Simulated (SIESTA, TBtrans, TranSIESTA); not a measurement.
# Transport through 3 cation layers of cubic HfO2(001), half an oxygen layer at either face, between Ni(100) leads, part 2 of 2

How much does the conductance of 3 cation layers of cubic HfO2(001), half an oxygen layer at either face, between Ni(100) leads change when one lead's moments are turned? The current runs along the third cell vector; the first and last atoms are layers of the leads.

SIESTA 5.4.2, TranSIESTA 5.4.2 and TBtrans 5.4.2; LDA, numerical atomic orbitals (SZP), PseudoDojo norm-conserving files converted to PSML; Green functions with half-infinite leads (the session's first sound run).

So far, conductance (G₀): step 4 (transmission at zero bias, case parallel) 0.135.

## 6. Self-consistent junction, 0 V, case antiparallel

This step: LDA, numerical atomic orbitals (SZP), PseudoDojo norm-conserving files converted to PSML; open system by non-equilibrium Green functions (TranSIESTA 5.4.2).

System of this step: 3 cation layers of cubic HfO2(001), half an oxygen layer at either face, between Ni(100) leads, antiparallel. The cell holds 35 atoms: 26 Ni, 6 O and 3 Hf. Cell: a = 3.520 Å, b = 3.520 Å, c = 32.708 Å, α = 90.0°, β = 90.0°, γ = 90.0°. Regions: left electrode layer, 8 atoms (8 Ni); scattering region, 19 atoms (10 Ni, 6 O and 3 Hf); right electrode layer, 8 atoms (8 Ni). The structure's axis is c.

Changed here: antiparallel.

File DEV.fdf:

```
SystemLabel DEV
NumberOfAtoms 35
NumberOfSpecies 3
%block ChemicalSpeciesLabel
  1 28 Ni
  2 8 O
  3 72 Hf
%endblock ChemicalSpeciesLabel
LatticeConstant 1.0 Ang
%block LatticeVectors
  3.520000 0.000000 0.000000
  0.000000 3.520000 0.000000
  0.000000 0.000000 32.707771
%endblock LatticeVectors
AtomicCoordinatesFormat Ang
%block AtomicCoordinatesAndAtomicSpecies
  0.000000 0.000000 0.880000 1
  1.760000 1.760000 0.880000 1
  1.760000 0.000000 2.640000 1
  0.000000 1.760000 2.640000 1
  0.000000 0.000000 4.400000 1
  1.760000 1.760000 4.400000 1
  1.760000 0.000000 6.160000 1
  0.000000 1.760000 6.160000 1
  0.000000 0.000000 7.920000 1
  1.760000 1.760000 7.920000 1
  1.760000 0.000000 9.680000 1
  0.000000 1.760000 9.680000 1
  1.760000 0.000000 11.630000 2
  0.000000 0.000000 12.911295 3
  1.760000 0.000000 14.192590 2
  0.000000 1.760000 14.192590 2
  1.760000 1.760000 15.473886 3
  1.760000 0.000000 16.755181 2
  0.000000 1.760000 16.755181 2
  0.000000 0.000000 18.036476 3
  0.000000 1.760000 19.317771 2
  1.760000 0.000000 21.267771 1
  0.000000 1.760000 21.267771 1
  0.000000 0.000000 23.027771 1
  1.760000 1.760000 23.027771 1
  1.760000 0.000000 24.787771 1
  0.000000 1.760000 24.787771 1
  0.000000 0.000000 26.547771 1
  1.760000 1.760000 26.547771 1
  1.760000 0.000000 28.307771 1
  0.000000 1.760000 28.307771 1
  0.000000 0.000000 30.067771 1
  1.760000 1.760000 30.067771 1
  1.760000 0.000000 31.827771 1
  0.000000 1.760000 31.827771 1
%endblock AtomicCoordinatesAndAtomicSpecies
%block DM.InitSpin
  1 0.70
  2 0.70
  3 0.70
  4 0.70
  5 0.70
  6 0.70
  7 0.70
  8 0.70
  9 0.70
  10 0.70
  11 0.70
  12 0.70
  22 -0.70
  23 -0.70
  24 -0.70
  25 -0.70
  26 -0.70
  27 -0.70
  28 -0.70
  29 -0.70
  30 -0.70
  31 -0.70
  32 -0.70
  33 -0.70
  34 -0.70
  35 -0.70
%endblock DM.InitSpin
XC.Functional LDA
XC.Authors PW92
PAO.BasisSize SZP
PAO.EnergyShift 0.01 Ry
PAO.SplitNorm 0.15
Mesh.Cutoff 300 Ry
ElectronicTemperature 300 K
Spin polarized
MaxSCFIterations 200
SCF.MustConverge true
SCF.DM.Tolerance 0.002
SCF.H.Tolerance 0.03 eV
TS.SCF.DM.Tolerance 0.0001
TS.SCF.H.Tolerance 2.205e-04 Ry
SCF.Mixer.Method Pulay
SCF.Mixer.Weight 0.05
SCF.Mixer.History 10
WriteMullikenPop 1
%block kgrid.MonkhorstPack
  8 0 0 0.0
  0 8 0 0.0
  0 0 2 0.0
%endblock kgrid.MonkhorstPack
%block TS.Elecs
  Left
  Right
%endblock TS.Elecs
%block TS.Elec.Left
  HS ELEC.TSHS
  DM-init bulk
  chemical-potential Left
  semi-inf-direction -A3
  electrode-position 1
  bulk true
  Eta 0.0001 eV
  Out-of-core false
  tbt.Out-of-core false
%endblock TS.Elec.Left
%block TS.Elec.Right
  HS ELECR.TSHS
  DM-init bulk
  chemical-potential Right
  semi-inf-direction +A3
  electrode-position end -1
  bulk true
  Eta 0.0001 eV
  Out-of-core false
  tbt.Out-of-core false
%endblock TS.Elec.Right
%block TS.ChemPots
  Left
  Right
%endblock TS.ChemPots
%block TS.ChemPot.Left
  mu V/2
  contour.eq
    begin
      C-Left
      T-Left
    end
%endblock TS.ChemPot.Left
%block TS.Contour.C-Left
  part circle
  from -130.0 eV + V/2 to -10 kT + V/2
  points 40
  method g-legendre
%endblock TS.Contour.C-Left
%block TS.Contour.T-Left
  part tail
  from prev to inf
  points 10
  method g-fermi
%endblock TS.Contour.T-Left
%block TS.ChemPot.Right
  mu -V/2
  contour.eq
    begin
      C-Right
      T-Right
    end
%endblock TS.ChemPot.Right
%block TS.Contour.C-Right
  part circle
  from -130.0 eV - V/2 to -10 kT - V/2
  points 40
  method g-legendre
%endblock TS.Contour.C-Right
%block TS.Contour.T-Right
  part tail
  from prev to inf
  points 10
  method g-fermi
%endblock TS.Contour.T-Right
TS.Elecs.Neglect.Principal true
TS.Contours.Eq.Pole 2.5 eV
%block TS.Contours.nEq
  neq
%endblock TS.Contours.nEq
%block TS.Contour.nEq.neq
  part line
  from -|V|/2 - 5 kT to |V|/2 + 5 kT
  delta 0.02 eV
  method mid-rule
%endblock TS.Contour.nEq.neq
Diag.ParallelOverK true
SaveElectrostaticPotential true
DM.UseSaveDM true
SolutionMethod transiesta
TS.Voltage 0 eV
TS.SCF.dQ.Converge false
TS.Contours.nEq.Eta 0.005 eV
```

Run with:

```console
$ OMP_NUM_THREADS=1 mpirun -n 4 siesta DEV.fdf > antiparallel.scf0.out
```

Elapsed: 22 min, on 4 MPI ranks of Arm Neoverse V2, shared host; peak memory 1.2 GiB.

Numbers from this step:

- orbitals: 431
- excess charge of the open region: -0.0144 e

Mulliken moment by element, in μB:

```
element  atoms    mean  spread (r.m.s.)   least  largest
     Ni     26  -0.050            0.665  -0.763    0.762
      O      6   0.000            0.010  -0.017    0.017
     Hf      3   0.000            0.073  -0.090    0.090
```

The atoms farthest from the mean of their element:

```
atom        x, y, z (Å)  Mulliken moment (μB)
Ni12   0.00, 1.76, 9.68                 0.762
Ni10   1.76, 1.76, 7.92                 0.686
 Ni9   0.00, 0.00, 7.92                 0.671
Ni22  1.76, 0.00, 21.27                -0.763
 Ni5   0.00, 0.00, 4.40                 0.657
 Ni6   1.76, 1.76, 4.40                 0.657
 Ni8   0.00, 1.76, 6.16                 0.656
 Ni1   0.00, 0.00, 0.88                 0.656
```

The open region is not held to a fixed charge; it ends 0.014 electron under neutrality, which is small. The largest force on an atom between the electrode layers and over 3 Å from them is 1.6 eV/Å, so this geometry lies well off its minimum at this level.

## 7. Transmission at zero bias, case antiparallel

This step: LDA, numerical atomic orbitals (SZP), PseudoDojo norm-conserving files converted to PSML; open system by non-equilibrium Green functions (TBtrans 5.4.2).

File TBT.fdf:

```
TS.Voltage 0 eV
%block TBT.k
  14 0 0 0.0
  0 14 0 0.0
  0 0 1 0.0
%endblock TBT.k
%block TBT.Contour.line
  from -1.02 eV to 1.02 eV
  delta 0.04 eV
  method mid-rule
%endblock TBT.Contour.line
TBT.T.Bulk true
TBT.DOS.Gf true
TBT.T.Eig 0
TBT.Elecs.Eta 0.0001 eV
%include DEV.fdf
```

Run with:

```console
$ OMP_NUM_THREADS=1 mpirun -n 4 tbtrans TBT.fdf > antiparallel.tbt0.out
```

Run time: 4.9 min. Hardware: 4 MPI ranks; peak memory 0.25 GiB.

Numbers from this step:

- transmission of spin up: 0.1112
- transmission of spin down: 0.1117
- conductance: 0.1103 G₀
- conductance per area: 6.90e13 S/m²

Each spin. The transmission by energy, zero at the Fermi level:

```
energy (eV)       up     down
     -1.000  0.00560  0.00553
     -0.960  0.00657  0.00657
     -0.880   0.0141   0.0141
     -0.840   0.0162   0.0162
     -0.800   0.0193   0.0192
     -0.720   0.0216   0.0239
     -0.680   0.0201   0.0205
     -0.640   0.0149   0.0148
     -0.560   0.0175   0.0173
     -0.520   0.0208   0.0200
     -0.440   0.0239   0.0237
     -0.400   0.0284   0.0285
     -0.360   0.0302   0.0302
     -0.280   0.0509   0.0510
     -0.240   0.0611   0.0615
     -0.200   0.0719   0.0722
     -0.120   0.0919   0.0923
     -0.080   0.0995    0.100
     -0.040    0.110    0.110
      0.000    0.111    0.112
      0.040   0.0984   0.0987
      0.080    0.145    0.145
      0.120    0.159    0.159
      0.200    0.176    0.177
      0.240    0.152    0.152
      0.280    0.159    0.157
      0.360    0.318    0.317
      0.400    0.359    0.359
      0.440    0.400    0.399
      0.520    0.367    0.367
      0.560    0.340    0.340
      0.640    0.217    0.217
      0.680    0.160    0.160
      0.720    0.114    0.114
      0.800   0.0762   0.0763
      0.840   0.0781   0.0782
      0.880   0.0890   0.0881
      0.960   0.0793   0.0793
      1.000   0.0838   0.0840
```

The conductance is 0.110 G0, 18 % under that of the case parallel. Per area that is a resistance of 0.0145 Ω µm².

## 8. Magnetoresistance

This step: magnetoresistance from the two alignments (SIESTA post-processed).

The two alignments give the magnetoresistance, (G parallel − G antiparallel) / G antiparallel.

This step gave:

| Quantity | Value |
| --- | --- |
| conductance, parallel | 0.1346 G₀ |
| conductance, antiparallel | 0.1103 G₀ |
| magnetoresistance | 22.07 % |

## 9. What came out

```yaml
conductance_parallel: 0.135 G₀
conductance_antiparallel: 0.110 G₀
magnetoresistance: 22.1 %
```

**Reading.** Turning one lead's moments takes the conductance from 0.135 to 0.110 G0, a magnetoresistance of (0.1346 − 0.1103) / 0.1103 = 22.1 %. In the case parallel the junction passes 4.5 % of what the lead's channels allow. Its spin polarisation (up − down)/(up + down) at the Fermi level is 17 %, and it runs from 12 to 39 % within 0.08 eV. The geometry stands as built, unrelaxed; at zero bias the first case bears forces up to 1.6 eV/Å on atoms away from the electrode layers. In the case parallel T(E), summed over spins, doesn't run one way near the Fermi level; it lies from 0.24 to 0.36 within 0.08 eV. The transverse mesh and the energy step were not refined, so the conductance is not shown to be converged. TranSIESTA warns that the electrodes have fewer than the 20 k-points along the current that it recommends. The barrier is strained to the lead's lattice, with one termination and registry; semilocal functionals give it too small a gap. Moments are collinear throughout. Of the session's 8 records, 1 is not shown: repeated electrode runs and relaxations, cycles of the same form as earlier ones, some side tests of settings, or summaries that rest on unsound runs.

[Logs are printed without paths, hosts, clocks, repeated set-up lines and the standing remarks that a program may print on its own settings, such as how far it seeks lower states.]

[Hosts, paths, dates, database ids (printed as entryN), source tags and the programs' standing remarks are cut or masked in the printed files.]
